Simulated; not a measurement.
System: Au wire along [110], 4 atoms a period.

The cell holds 4 atoms: 4 Au. Its edges and angles: a = 10.960 Å, b = 9.742 Å, c = 2.723 Å, α = 90.0°, β = 90.0°, γ = 90.0°. Vacuum lies along a and b. The structure's axis is c.

```xyz
4
Lattice="10.9600 0.0000 0.0000 0.0000 9.7420 0.0000 0.0000 0.0000 2.7225" Properties=species:S:1:pos:R:3
Au    3.6934    4.8708    0.0000
Au    7.2666    4.8708    0.0000
Au    5.4800    3.1239    1.3613
Au    5.4800    6.6176    1.3613
```

Method: DFT PBE, plane waves, PAW; bands of a perfect wire; PAW set soft_1. Run with cutoff 420 eV, 1×1×30 k-mesh, smearing width 0.05 eV, PAW set soft 1. Spin-orbit coupling is left out.

Question: What does the calculation give for the electronic bands?

An even count of 76 valence electrons could fill 38 bands, but bands overlap in energy here, so the system is a metal. Of the bands kept, 3 cross the Fermi level on this path.

Electronic bands along the path, in eV, zero at the Fermi level:

| point | band 36 | band 37 | band 38 | band 39 | band 40 | band 41 | band 42 | band 43 |
| --- | --- | --- | --- | --- | --- | --- | --- | --- |
| Γ | -1.39 | -1.37 | -1.23 | -1.21 | 0.34 | 1.54 | 1.63 | 4.11 |
| halfway | -2.01 | -1.61 | -0.37 | -0.31 | 1.57 | 3.80 | 4.12 | 6.08 |
| Z | -1.26 | 1.97 | 2.00 | 3.12 | 3.19 | 4.55 | 4.60 | 5.59 |

Cost of the run (SCF, bands and DOS, PBE, Au, 4 atoms, k-mesh 1×1×30, cutoff 420 eV): 13 s of wall time on 4 threads of Arm Neoverse V1, shared host.

[Logs are printed without paths, hosts, clocks, repeated set-up lines and the standing remarks that a program may print on its own settings, such as how far it seeks lower states.]

[Hosts, paths, dates, database ids (printed as entryN), source tags and the programs' standing remarks are cut or masked in the printed files.]
